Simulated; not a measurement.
## NiO2 monolayer (1T): heat capacity C_V against temperature, fitted and tested on a withheld row

System: NiO2 monolayer (1T), 1 Ni and 2 O in the cell. Cell as run: a = 2.783, b = 2.783, c = 28.308 Å, angles 90.0, 90.0, 120.0°, 3 atoms. From the study “NiO2 monolayer (1T): phonons and vibrational spectra”.

Method: DFT PBEsol, scalar-relativistic, plane waves, PAW. Settings shared by all rows: cutoff 420 eV, 12×12×1 k-mesh, 6×6×1 q-mesh, fixed occupations. This run has no spin polarisation, although Ni can carry a moment. Values taken over the cell's volume include its vacuum. The program's warnings: phonon interpolation lacks quadrupole term and symmetry narrowed by fft grid. Without the field, the optical modes at Γ span 497 to 659 cm⁻¹. In a sheet or slab the interpolated bending branch near Γ is rough, since the rotational sum rule isn't imposed. The starting cell was built on a prototype and not taken from a measurement. These are harmonic frequencies at zero temperature: anharmonic shifts, linewidths and thermal expansion are left out.

Harmonic thermodynamic functions per atom, from the density of states. Interpolated from a 6×6×1 q mesh.

The table, with one value held back:

| temperature (K) | heat capacity C_V (J/mol-atom/K) |
| --- | --- |
| 0 | 0.00 |
| 100 | 3.91 |
| 200 | 11.24 |
| 300 | 16.64 |
| 400 | 19.63 |
| 500 | 21.32 |
| 600 | 22.33 |
| 700 | 22.98 |
| 800 | 23.42 |
| 900 | ? |
| 1000 | 23.94 |

Fit the rows given and predict the heat capacity C_V at temperature = 900 K.

**Law.** At high temperature the harmonic heat capacity approaches 3R as C_V = 3R (1 − Θ²/20T²), a straight line in 1/T², with Θ the second-moment Debye temperature. Only rows above 0.85 × 3R are used. In symbols, C_V = c0 + c1 (10⁴/T²), with heat capacity C_V in J/mol-atom/K.

**Fit.** Least squares on 5 rows: the means are 0.0227622 for 10⁴/T² and 22.798 for the value; the sums about the means are Sxx = 5.4166e-4 and Sxy = -0.0472671. So c1 = Sxy/Sxx = -87.2641 and c0 = 22.798 − c1 × 0.0227622 = 24.7843.

| temperature (K) | 10⁴/T² | computed | fit | computed − fit |
| --- | --- | --- | --- | --- |
| 500 | 0.04 | 21.32 | 21.294 | 0.026 |
| 600 | 0.027778 | 22.33 | 22.360 | -0.030 |
| 700 | 0.020408 | 22.98 | 23.003 | -0.023 |
| 800 | 0.015625 | 23.42 | 23.421 | -0.001 |
| 1000 | 0.01 | 23.94 | 23.912 | 0.028 |

The intercept, 24.78, stands against 3R = 24.94 J/(mol K). From the slope, Θ = √(−20 × 10⁴ c1 / c0) = 839 K. The 1/T⁴ term that the line leaves out flattens the slope, so this Θ is somewhat low.

**Prediction.** At temperature = 900 K, 10⁴/T² = 0.012346, so the law predicts 23.707 J/mol-atom/K. The computed value is 23.72 J/mol-atom/K, 0.013 above the prediction (0.1 % of it). The row lies between fitted rows, so this is an interpolation. The miss is smaller than the rms residual of the fit, 0.024.

Measured cost: 6.7 min on 4 threads of Arm Neoverse V2, shared host (DFPT phonons, PBEsol, NiO2, 3 atoms, k-mesh 12×12×1, cutoff 420 eV, q-mesh 6×6×1).

[Hosts, paths, dates, database ids (printed as entryN), source tags and the programs' standing remarks are cut or masked in the printed files.]
